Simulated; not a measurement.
# FeSb (P6_3/mmc): electron–phonon coupling and resistivity, part 2 of 5

Wanted: the electron–phonon coupling λ, α²F(ω) and the phonon-limited resistivity of FeSb (P6_3/mmc), on meshes from cheap to dear.

DFT PBEsol, scalar-relativistic, plane waves, PAW.

So far. Step 2 (Rough relaxation): The largest force is now zero by symmetry and the largest stress component 0.34 GPa.

**3. Relaxing cell and atoms**

Lattice constant and positions set the bands and the force constants, so the cell is relaxed first.

Contents of input.yaml:

```yaml
crystal:
  lattice:
    - [3.9503192915, 0.0, 0.0]
    - [-1.9751596458, 3.4210768595, 0.0]
    - [0.0, 0.0, 4.9540775894]
  atoms:
    - { symbol: Fe, position: [0.0, 0.0, 0.0], spin: 1.4 }
    - { symbol: Fe, position: [0.0, 0.0, 0.5], spin: 1.4 }
    - { symbol: Sb, position: [0.3333333333, 0.6666666667, 0.25] }
    - { symbol: Sb, position: [0.6666666667, 0.3333333333, 0.75] }
kpoints:
  mp_grid: { grid: [9, 9, 6] }
hamiltonian:
  xc: pbesol
scf:
  occupations: { method: gaussian, width: 0.1 }
output:
  forces: true
  stress: true
  eigenvalues: true
  populations: true
  write_density: true
  write_potential: true
  elf: true
  volumetric_format: npy
magnetization:
  spin_polarized: true
relax:
  adjacent_minimum: "off"
  f_tol: 0.005
  max_steps: 80
  cell: { stress_tol: 0.05 }
```

Started as:

```console
dft run input.yaml --threads 4 --pin off --max-ram 10240MiB --backend cpu --events-out ev --progress --plain --runs-dir out
```

Numbers of over 12 decimals in the logs are rounded to 6 here.

What it wrote:

```text
[the first part of the log is left out]
  atom   1  Fe     0.00000000     0.00000000    -0.00000000
  atom   2  Fe     0.00000000     0.00000000     0.00000000
  atom   3  Sb     0.00000000    -0.00000000     0.00000000
  atom   4  Sb    -0.00000000     0.00000000     0.00000000
  max |Σ_I F_I| component: 9.25e-18 eV/Å
--- Stress (GPa, compression-positive) ---
        0.013356      -0.000000       0.000000
       -0.000000       0.013356       0.000000
        0.000000       0.000000      -0.014910
  P = ⅓ Tr σ = 0.0039 GPa (0.039 kbar)
--- Band table (eV; the first three rows and the last of 96) ---
[...]
--- Relaxed structure (3 steps of the walk, 3 accepted, 1 SCFs on fresh bases) ---
[...]
cell:  # Å, volume = 66.7582 Å³
    - [3.948294, 2.885268712837152e-11, 0.0]
    - [-1.974147, 3.419323, 0.0]
    - [0.0, 0.0, 4.944874]
  atoms:
    - { symbol: Fe, position: [0, 0, 0] }
    - { symbol: Fe, position: [0, 0, 0.500000] }
    - { symbol: Sb, position: [0.333333, 0.666667, 0.250000] }
    - { symbol: Sb, position: [0.666667, 0.333333, 0.750000] }
--- Löwdin populations: 4 sites ---
  site symbol       q [e]    m [muB]
     0     Fe     15.8239     1.2262
     1     Fe     15.8239     1.2262
     2     Sb     14.9493    -0.0951
     3     Sb     14.9493    -0.0951
  spilling = 0.007316 (of n_electrons = 62.000000)
```

Elapsed: 16 s, on 4 threads of Arm Neoverse V2, shared host; peak memory 0.54 GiB; 61 s of CPU time.

Relaxation path:

```csv
step,energy less that of the first step (eV),largest force component (eV/Å),pressure (GPa),volume (Å³)
1,0.0000,0.0000,-0.41,66.95
2,-0.0004,0.0000,0.07,66.72
3,-0.0004,0.0000,0.00,66.76
4,-0.0003,0.0000,0.00,66.76
```

The log counts 1 steps on a newly chosen plane-wave basis, not all of them marked here; energy and pressure can jump at such steps.

```csv
"conventional cell, symmetrised",before,after,change
a (Å),3.950,3.948,-0.1 %
b (Å),3.950,3.948,-0.1 %
c (Å),4.954,4.945,-0.2 %
volume (Å³/atom),16.74,16.69,-0.3 %
```

Final coordinates:

```xyz
4
Lattice="3.9483 0.0000 0.0000 -1.9741 3.4193 0.0000 0.0000 0.0000 4.9449" Properties=species:S:1:pos:R:3 pbc="T T T"
Fe    0.0000    0.0000    0.0000
Fe    0.0000    0.0000    2.4724
Sb    0.0000    2.2795    1.2362
Sb    1.9741    1.1398    3.7087
```

Numbers from this step:

- magnetization: 2.228 μB
- absolute magnetization: 2.662 μB
- site moments: 1.194, 1.194, -0.04581, -0.04581 μB
- pressure: 0.003934 GPa
- volume per atom: 16.69 Å³

Spin density in the ac plane at fractional y = 1.000, with atoms of Fe within 0.2 Å of it.

Values in e/Å³, 17 rows by 14 columns, each cell a mean:
```
1.9 1.1 0.3 0.0 0.0 0.0 0.0 0.0 0.0 0.0 0.0 0.1 0.5 1.3
0.5 0.4 0.2 0.0 0.0 0.0 0.0 0.0 0.0 0.0 0.0 0.1 0.2 0.5
0.0 0.0 0.0 0.0 0.0 0.0 0.0 0.0 0.0 0.0 0.0 0.0 0.0 0.0
0.0 0.0 0.0 0.0 0.0 0.0 0.0 0.0 0.0 0.0 0.0 0.0 0.0 0.0
0.0 0.0 0.0 0.0 0.0 0.0 0.0 0.0 0.0 0.0 0.0 0.0 0.0 0.0
0.0 0.1 0.0 0.0 0.0 0.0 0.0 0.0 0.0 0.0 0.0 0.0 0.1 0.1
0.7 0.5 0.2 0.0 0.0 0.0 0.0 0.0 0.0 0.0 0.0 0.1 0.3 0.6
2.2 1.2 0.3 0.0 0.0 0.0 0.0 0.0 0.0 0.0 0.0 0.1 0.5 1.5
2.5 1.3 0.2 0.0 0.0 0.0 0.0 0.0 0.0 0.0 0.0 0.1 0.5 1.6
1.1 0.8 0.2 0.0 0.0 0.0 0.0 0.0 0.0 0.0 0.0 0.1 0.4 0.9
0.2 0.2 0.1 0.0 0.0 0.0 0.0 0.0 0.0 0.0 0.0 0.0 0.1 0.2
0.0 0.0 0.0 0.0 0.0 0.0 0.0 0.0 0.0 0.0 0.0 0.0 0.0 0.0
0.0 0.0 0.0 0.0 0.0 0.0 0.0 0.0 0.0 0.0 0.0 0.0 0.0 0.0
0.0 0.0 0.0 0.0 0.0 0.0 0.0 0.0 0.0 0.0 0.0 0.0 0.0 0.0
0.2 0.2 0.1 0.0 0.0 0.0 0.0 0.0 0.0 0.0 0.0 0.0 0.1 0.2
1.5 0.9 0.3 0.0 0.0 0.0 0.0 0.0 0.0 0.0 0.0 0.1 0.4 1.1
2.6 1.3 0.2 0.0 0.0 0.0 0.0 0.0 0.0 0.0 0.0 0.1 0.4 1.7
```
Columns run along a (3.9 Å), rows up along c (4.9 Å). Atoms in or near the plane, at fractional coordinates: Fe at (0.00, 0.00), Fe at (0.00, 0.50).

ELF in the ac plane at fractional y = 1.000, with atoms of Fe within 0.2 Å of it. It is the smooth field of the valence electrons, not physical close to the nuclei.

Values, 17 rows by 14 columns, each cell a mean:
```
0.77 0.63 0.36 0.20 0.25 0.34 0.34 0.34 0.35 0.32 0.21 0.23 0.45 0.68
0.53 0.41 0.23 0.19 0.31 0.39 0.38 0.37 0.39 0.38 0.27 0.18 0.28 0.45
0.25 0.21 0.20 0.30 0.42 0.43 0.38 0.36 0.40 0.44 0.40 0.26 0.19 0.22
0.27 0.28 0.33 0.43 0.49 0.44 0.37 0.35 0.38 0.46 0.48 0.40 0.31 0.28
0.25 0.25 0.31 0.41 0.48 0.44 0.37 0.35 0.38 0.46 0.47 0.38 0.28 0.25
0.28 0.23 0.18 0.27 0.40 0.43 0.39 0.37 0.40 0.43 0.37 0.23 0.19 0.25
0.57 0.45 0.25 0.19 0.29 0.38 0.38 0.37 0.38 0.37 0.25 0.19 0.31 0.49
0.81 0.67 0.39 0.21 0.24 0.33 0.33 0.33 0.34 0.31 0.21 0.24 0.48 0.72
0.85 0.71 0.42 0.21 0.23 0.32 0.32 0.32 0.33 0.30 0.21 0.25 0.51 0.76
0.66 0.53 0.30 0.19 0.27 0.36 0.37 0.36 0.37 0.34 0.23 0.20 0.37 0.57
0.37 0.29 0.19 0.23 0.36 0.42 0.39 0.37 0.40 0.41 0.33 0.20 0.21 0.32
0.23 0.22 0.26 0.38 0.46 0.44 0.38 0.35 0.39 0.46 0.45 0.34 0.24 0.22
0.29 0.30 0.36 0.45 0.49 0.44 0.37 0.35 0.38 0.46 0.49 0.42 0.34 0.30
0.23 0.21 0.23 0.34 0.45 0.43 0.38 0.36 0.39 0.45 0.43 0.30 0.21 0.21
0.40 0.31 0.19 0.21 0.35 0.41 0.39 0.37 0.40 0.41 0.31 0.19 0.22 0.34
0.72 0.59 0.33 0.19 0.26 0.35 0.36 0.35 0.36 0.33 0.22 0.21 0.41 0.63
0.86 0.72 0.43 0.22 0.23 0.31 0.32 0.32 0.32 0.29 0.20 0.26 0.53 0.77
```
Columns run along a (3.9 Å), rows up along c (4.9 Å). Atoms in or near the plane, at fractional coordinates: Fe at (0.00, 0.00), Fe at (0.00, 0.50).

Electrostatic potential energy in the ac plane at fractional y = 1.000, with atoms of Fe within 0.2 Å of it. With pseudopotentials it is smooth inside the atoms' cores, unlike the true potential.

Ten even steps from '_' (-41 eV) to '@' (16 eV), each cell a mean:
```
____==##@@@@@@@@@@@@@@**::__
::--**%%@@@@@@@@@@@@@@%%++::
**##%%@@@@@@@@@@@@@@@@@@%%##
@@@@@@@@@@@@%%%%%%@@@@@@@@@@
%%@@@@@@@@@@%%%%@@@@@@@@@@@@
++**%%@@@@@@@@@@@@@@@@@@%%**
..::++%%@@@@@@@@@@@@@@%%==::
____--##@@@@@@@@@@@@@@**::__
____--##@@@@@@@@@@@@@@**::__
__..++%%@@@@@@@@@@@@@@##--..
==++##@@@@@@@@@@@@@@@@@@**==
%%%%@@@@@@@@%%%%@@@@@@@@@@%%
@@@@@@@@@@@@%%%%%%@@@@@@@@@@
##%%@@@@@@@@@@%%@@@@@@@@@@%%
--==##@@@@@@@@@@@@@@@@%%**==
__..==%%@@@@@@@@@@@@@@##--__
____--##@@@@@@@@@@@@@@**::__
```
Columns run along a (3.9 Å; values clipped at the 3rd and 97th percentile), rows up along c (4.9 Å). Atoms in or near the plane, at fractional coordinates: Fe at (0.00, 0.00), Fe at (0.00, 0.50).

The largest force is now zero by symmetry and the largest stress component 0.015 GPa.

**4. Relaxing tightly for phonons**

No force is left; the cell is relaxed once more with another smearing and tight thresholds.

Contents of input.yaml:

```yaml
crystal:
  lattice:
    - [3.9482940823, 0.0, 0.0]
    - [-1.9741470412, 3.4193229768, 0.0]
    - [0.0, 0.0, 4.9448737028]
  atoms:
    - { symbol: Fe, position: [0.0, 0.0, 0.0], spin: 1.31 }
    - { symbol: Fe, position: [0.0, 0.0, 0.5], spin: 1.31 }
    - { symbol: Sb, position: [0.3333333333, 0.6666666667, 0.25] }
    - { symbol: Sb, position: [0.6666666667, 0.3333333333, 0.75] }
kpoints:
  mp_grid: { grid: [9, 9, 6] }
hamiltonian:
  xc: pbesol
scf:
  occupations: { method: gaussian, width: 0.15 }
output:
  forces: true
  stress: true
  eigenvalues: true
  populations: true
magnetization:
  spin_polarized: true
relax:
  adjacent_minimum: "off"
  f_tol: 0.001
  max_steps: 60
  cell: { stress_tol: 0.01 }
```

What it wrote:

```text
[the first part of the log is left out]
  atom   1  Fe     0.00000000    -0.00000000     0.00000000
  atom   2  Fe     0.00000000     0.00000000     0.00000000
  atom   3  Sb     0.00000000     0.00000000    -0.00000000
  atom   4  Sb    -0.00000000    -0.00000000     0.00000000
  max |Σ_I F_I| component: 8.41e-30 eV/Å
--- Stress (GPa, compression-positive) ---
        0.000156       0.000000       0.000000
       -0.000000       0.000156      -0.000000
        0.000000      -0.000000      -0.006238
[...]
cell:  # Å, volume = 66.8123 Å³
    - [3.949985, 2.8879850493670413e-11, 0]
    - [-1.974992, 3.420787, 0]
    - [0, 0, 4.944640]
  atoms:
    - { symbol: Fe, position: [0, 0, 0] }
    - { symbol: Fe, position: [0, 0, 0.500000] }
    - { symbol: Sb, position: [0.333333, 0.666667, 0.250000] }
    - { symbol: Sb, position: [0.666667, 0.333333, 0.750000] }
--- Löwdin populations: 4 sites ---
  site symbol       q [e]    m [muB]
     0     Fe     15.8212     1.2422
     1     Fe     15.8212     1.2422
     2     Sb     14.9520    -0.0967
     3     Sb     14.9520    -0.0967
  spilling = 0.007318 (of n_electrons = 62.000000)
[key lines of the parts left out:]
P = ⅓ Tr σ = -0.0020 GPa (-0.020 kbar)
```

Run time: 15 s. Hardware: 4 threads; peak memory 0.53 GiB; 58 s of CPU time.

Little changed from the start: no atom moved by 0.005 Å and no cell edge by 0.1 %.

This step gave:

* magnetization: 2.256 μB
* absolute magnetization: 2.697 μB
* site moments: 1.209, 1.209, -0.04661, -0.04661 μB
* pressure: -0.001975 GPa
* volume per atom: 16.70 Å³

The largest force is now zero by symmetry and the largest stress component 0.0062 GPa, small enough for phonons.

**5. Phonons by linear response: q 2×2×2, k 4×4×4**

Before any scattering is computed, the phonons show whether the structure is a minimum.

Contents of input.yaml:

```yaml
crystal:
  lattice:
    - [3.9499849413, 0.0, 0.0]
    - [-1.9749924707, 3.4207873037, 0.0]
    - [0.0, 0.0, 4.9446404199]
  atoms:
    - { symbol: Fe, position: [0.0, 0.0, 0.0], spin: 1.33 }
    - { symbol: Fe, position: [0.0, 0.0, 0.5], spin: 1.33 }
    - { symbol: Sb, position: [0.3333333333, 0.6666666667, 0.25] }
    - { symbol: Sb, position: [0.6666666667, 0.3333333333, 0.75] }
kpoints:
  mp_grid: { grid: [4, 4, 4] }
hamiltonian:
  xc: pbesol
scf:
  occupations: { method: gaussian, width: 0.15 }
output:
  eigenvalues: true
  populations: true
magnetization:
  spin_polarized: true
phonons:
  method: dfpt
  qmesh: [2, 2, 2]
  temperatures: { t_max: 1000, t_step: 50 }
  qpath:
    path:
      - [[0.0, 0.0, 0.0], [0.5, 0.0, 0.0], [0.33333333, 0.33333333, 0.0], [0.0, 0.0, 0.0], [0.0, 0.0, 0.5], [0.5, 0.0, 0.5], [0.33333333, 0.33333333, 0.5], [0.0, 0.0, 0.5]]
      - [[0.5, 0.0, 0.5], [0.5, 0.0, 0.0]]
      - [[0.33333333, 0.33333333, 0.5], [0.33333333, 0.33333333, 0.0]]
    npoints: 10
```

What it wrote:

```text
Warning: phonons: the dynamical matrix that this run interpolates holds no multipole term above the dipole-dipole one, and a site of this crystal is no centre of inversion, so its interpolated transverse optical and acoustic branches and sound speeds can stay off near Gamma, and the density of states and the thermodynamics with them. What a run solves at a wave vector of phonons.qpoints, Gamma apart, where the deck admits one, is free of this, and under fd what a larger phonons.supercell samples
[...]
Crystal: 4 atoms, lattice volume = 66.812 Å³
Basis set: ecut = 420 eV, 1325 PW (Γ), exchange–correlation on 54×54×72 points (8 copies of the dense FFT grid, shifted against one another)
Bands: 39, of which v1, the nominal top of the filled ones, is band 31 counted from 1 (30 counted from 0)
Symmetry: 24 space group operations
[...]
k-points: 12 of 64
[...]
Starting moments: Σ|m| = 2.66 μB on 2 of 4 sites
[...]
SCF 1 converged in 13 iterations: F = -21714.014121 eV  dr2 = 3.48e-9
[...]
a single point of the input's cell can leave the moments in the input for a lower state (scf.lower_state_search): this run first made a single point of its cell. This run's own SCFs start from the density of the state that the single point found, with the moments in the input. The single point stayed on the moments in the input.
[...]
Stability of the state it starts from, as read at its close in the collinear treatment: not read negative (Ritz values of 1 − χ₀K, real part plus size of imaginary part, from 0.64 to 1.1, by its mixing steps under the symmetry group of the SCF that read it); its run was given moments
[...]
SCF iter   1: F=—  HF=-21714.014116 eV  |F-HF|=—  |Δ(HF+E_count)|=         —  Δρ=5.95e-7 (↑5.95e-7 ↓4.24e-7)  dr2=7.00e-10  dr2_m=5.65e-12  M=2.134 μB ∫|m|=2.568 μB  β_m=0.65  ethr=6.93e-8  ⟨swp⟩=3.5  Hψ=6016  notcnv=0
eigensolver tolerance schedule: the retry pair's looser diagonalisation over-reported the residual by 61381.87 of it (diagonalisation noise at an unbounded share of the residual, at the tolerance the schedule requests for it); recorded, not acted on — ethr = c·dr2/N_el stays at c = 1.0e-1
[...]
SCF iter   2: F=—  HF=-21714.014121 eV  |F-HF|=—  |Δ(HF+E_count)|=   5.23e-6  Δρ=5.74e-7 (↑5.74e-7 ↓2.08e-7)  dr2=1.72e-10  dr2_m=3.07e-11  M=2.134 μB ∫|m|=2.568 μB  β_m=0.35  ethr=1.13e-12  ⟨swp⟩=3.6  Hψ=2429  notcnv=0
[...]
SCF iter   5: F=-21714.014121 eV  HF=-21714.014121 eV  |F-HF|=1.46e-11  |Δ(HF+E_count)|=  7.28e-12  Δρ=3.70e-8 (↑3.70e-8 ↓3.44e-8)  dr2=1.85e-12  dr2_m=2.76e-13  M=2.134 μB ∫|m|=2.568 μB  ethr=1.00e-12  ⟨swp⟩=4.6  Hψ=3505  notcnv=0
SCF 2 converged in 5 iterations: F = -21714.014121 eV  dr2 = 1.85e-12
[...]
SCF iter   3: F=-21714.014121 eV  HF=-21714.014121 eV  |F-HF|=3.64e-12  |Δ(HF+E_count)|=    0.00e0  Δρ=2.15e-8 (↑1.06e-8 ↓2.15e-8)  dr2=2.71e-13  dr2_m=5.87e-14  M=2.134 μB ∫|m|=2.568 μB  ethr=1.00e-12  ⟨swp⟩=1.0  Hψ=1968  notcnv=0
SCF 3 converged in 3 iterations: F = -21714.014121 eV  dr2 = 2.71e-13
phonons: the bands overlap, so this run is a metal and interpolates without the dipole-dipole term. If the crystal is really an insulator or semiconductor, its LO-TO splitting is missing
NSCF: frozen V_eff on 12 k-points
WARN: eigensolver did not converge (σ=↑ k=5): 1 band(s) unlocked after 20 sweeps at ethr=1.55e-12 eV (storage-precision floor; scheduled 1.00e-12 eV) (lowest unlocked band 38, counted from 0; max residual 9.52e-5 eV among the unlocked bands, 9.52e-5 eV over every band; other slots of this pass that fall short are told together in one closing line; warning suppressed until the next SCF loop or pass starts)
[...]
DFPT response loops at q = (0, 0, 0) (fractional): preconditioner auto → Kerker (q_TF=auto, 2.695 Å⁻¹) (partly filled bands, converged f_vac=0.001); β = 1.00, the filter's whole step (`scf.mixing.beta` (0.30) is not read by the response loops under this deck's `scf.mixing.preconditioner`; to damp them name `kerker` or `kerker_dos`, under which they read `scf.mixing.beta`, and type it under 1.00, their step now; both keys bind the ground state too); Anderson in place of MSR1
[...]
SCF converged after 5 iterations
Magnetization: 2.1340 μB (32.0670 up, 29.9330 down)
Absolute magnetization: 2.5689 μB (∫|ρ↑−ρ↓|, with the PAW one-centre terms)
[...]
Per-site moments (μB) at R_I (Å): [(1.149822, 1.019832), (1.149822, 1.019832), (-0.046352, 1.070029), (-0.046352, 1.070029)]
Free energy (F): -21714.014121 eV
[...]
Internal energy: -21713.970239 eV  (E = F + TS)
E sigma→0 (E₀):  -21713.992180 eV
Entropy (-TS):   -0.043882 eV (-10.970 meV/atom)
Fermi energy:    15.749967 eV
[...]
--- Band table (eV; the first three rows and the last of 24) ---
  k-point 0 ↑: bands = [... 27 lower, 14.3851, 15.1116, 15.1116, 16.5880, 16.5880, 17.0988, 18.8734, 19.1646, ... 4 higher]
  k-point 1 ↑: bands = [... 27 lower, 13.8100, 14.6417, 14.6417, 16.5294, 17.4726, 17.4726, 18.7292, 19.0932, ... 4 higher]
  k-point 2 ↑: bands = [... 27 lower, 14.0241, 14.0241, 14.0241, 16.6530, 16.6530, 18.6142, 18.6142, 18.6142, ... 4 higher]
  k-point 11 ↓: bands = [... 27 lower, 14.9730, 15.4269, 15.4269, 15.9107, 15.9107, 16.6257, 16.6257, 20.6512, ... 4 higher]
--- Phonons (Γ-DFPT): 4 representative perturbations + reference (Σ response iterations 30) ---
  ASR residual: 4.317e-5 → 0.000e0 eV/Å²; symmetrization residual: 1.518e-5 eV/Å²
  ASR residual per site (eV/Å²): 4.32e-5 4.32e-5 8.39e-6 8.39e-6
  Γ frequencies (cm⁻¹): 0.00 0.00 0.00 148.47 154.54 154.54 169.90 214.26 214.26 243.18 243.18 255.52
--- Phonons (arbitrary-q DFPT): 4 irreducible q on the 2×2×2 mesh ---
  q = [0.0000, 0.0000, 0.0000] (star 1, of the zone-centre solve; hermiticity 3.19e-6, symmetrization 2.45e-10): -0.00 -0.00 0.00 148.47 154.54 154.54 169.90 214.26 214.26 243.18 243.18 255.52
  q = [0.0000, 0.0000, -0.5000] (star 1, 4 solved perturbations in 66 linear systems a pass and spin channel, the states on 24 of 64 k-point pairs; hermiticity 2.57e-6, symmetrization 8.65e-10): 104.48 104.48 104.48 104.48 125.22 125.22 224.58 224.58 224.58 224.58 248.84 248.84
[...]
sum rule: each row above includes the acoustic sum rule's correction from the zone centre's row sums; it moved no ω² by more than (0.46 cm⁻¹)²
  mesh force constants: q→R imaginary residual 2.36e-17; ASR residual 4.317e-5 → 0.000e0 eV/Å²; symmetrization residual 1.421e-14 eV/Å²
  interpolated dispersion: 93 rows × 12 modes
  density of states and harmonic sums: on the 18×18×14 q-mesh, interpolated from the force constants of a 2×2×2 supercell (no non-analytic term)
  largest difference from the sums on the solved wave vectors: F 7.90e-2 eV, S 1.11e-4 and C_V 3.23e-5 eV/K
  zero-point energy: 0.128320 eV/cell   skipped modes (ω ≤ 0): 3   left out of the sums: 5.51e-5 of the cell's modes: C_V's classical limit lies that fraction below 3 k_B per atom; for a crystal, a wire or a layer, F and S can be off by more, and a phonons.interpolated_qmesh denser along its periods is the remedy for the sampling
--- Löwdin populations: 4 sites ---
  site symbol       q [e]    m [muB]
     0     Fe     15.8250     1.1817
     1     Fe     15.8250     1.1817
     2     Sb     14.9477    -0.0982
     3     Sb     14.9477    -0.0982
  spilling = 0.007331 (of n_electrons = 62.000000)
```

Wall time 85 s (4 threads); peak memory 1.3 GiB.

This step gave:

```yaml
magnetization: 2.134 μB
absolute_magnetization: 2.569 μB
site_moments: 1.150, 1.150, -0.04635, -0.04635 μB
zero_point_energy: 0.1283 eV/cell
share_of_imaginary_modes_in_the_plain_interpolation_between_solved_wavevectors: 0
highest_frequency_solved_or_plainly_interpolated: 260.9 cm⁻¹
debye_temperature_second_moment: 341 K
```

Solved on the 2×2×2 mesh alone; all other wavevectors are interpolated. Phonon branches along the path, in cm⁻¹:

```csv
point,branch 1,branch 2,branch 3,branch 4,branch 9,branch 10,branch 11,branch 12
Γ,0,0,0,148,214,243,243,256
halfway,53,74,107,115,232,241,244,254
M,66,76,120,123,233,244,244,255
halfway,74,95,111,116,236,240,244,253
K,91,91,112,124,231,242,242,250
halfway,67,84,106,116,234,242,243,254
Γ,0,0,0,148,214,243,243,256
halfway,54,54,82,141,216,237,237,260
A,104,104,104,104,225,225,249,249
halfway,92,92,105,105,228,228,251,251
L,103,103,106,106,242,242,247,247
halfway,100,100,120,120,245,245,247,247
H,102,102,129,129,246,246,248,248
halfway,91,91,110,110,232,232,251,251
A,104,104,104,104,225,225,249,249
jump to L,103,103,106,106,242,242,247,247
halfway,81,84,113,133,238,240,244,257
M,66,76,120,123,233,244,244,255
jump to H,102,102,129,129,246,246,248,248
halfway,97,97,122,126,224,246,246,254
K,91,91,112,124,231,242,242,250
```

Lowest modes at the softest wavevector of the mesh. The modes at q = (0.000, 0.500, 0.000) (shares of kinetic energy by element, %):

```csv
mode,frequency (cm⁻¹),Fe %,Sb %
1,65.8,20,80
2,76.0,33,67
3,119.5,21,79
4,123.2,0,100
5,146.7,0,100
6,159.1,0,100
```

Displacements in mode 1 (65.8 cm⁻¹), the largest set to 1, in the home cell:
```
Fe1  0.00 -0.70  0.20
Fe2  0.00  0.70  0.20
Sb3  0.00  0.00 -1.00
Sb4  0.00  0.00  1.00
```

Displacements in mode 5 (146.7 cm⁻¹), the largest set to 1, in the home cell:
```
Fe1 0.00 0.00 0.00
Fe2 0.00 0.00 0.00
Sb3 1.00 0.00 0.00
Sb4 1.00 0.00 0.00
```

Among the solved wavevectors the lowest mode, translations apart, is 65.8 cm⁻¹, so these are real on this k mesh.

[end of part 2 of 5]

[Logs are printed without paths, hosts, clocks, repeated set-up lines and the standing remarks that a program may print on its own settings, such as how far it seeks lower states.]

[Hosts, paths, dates, database ids (printed as entryN), source tags and the programs' standing remarks are cut or masked in the printed files.]
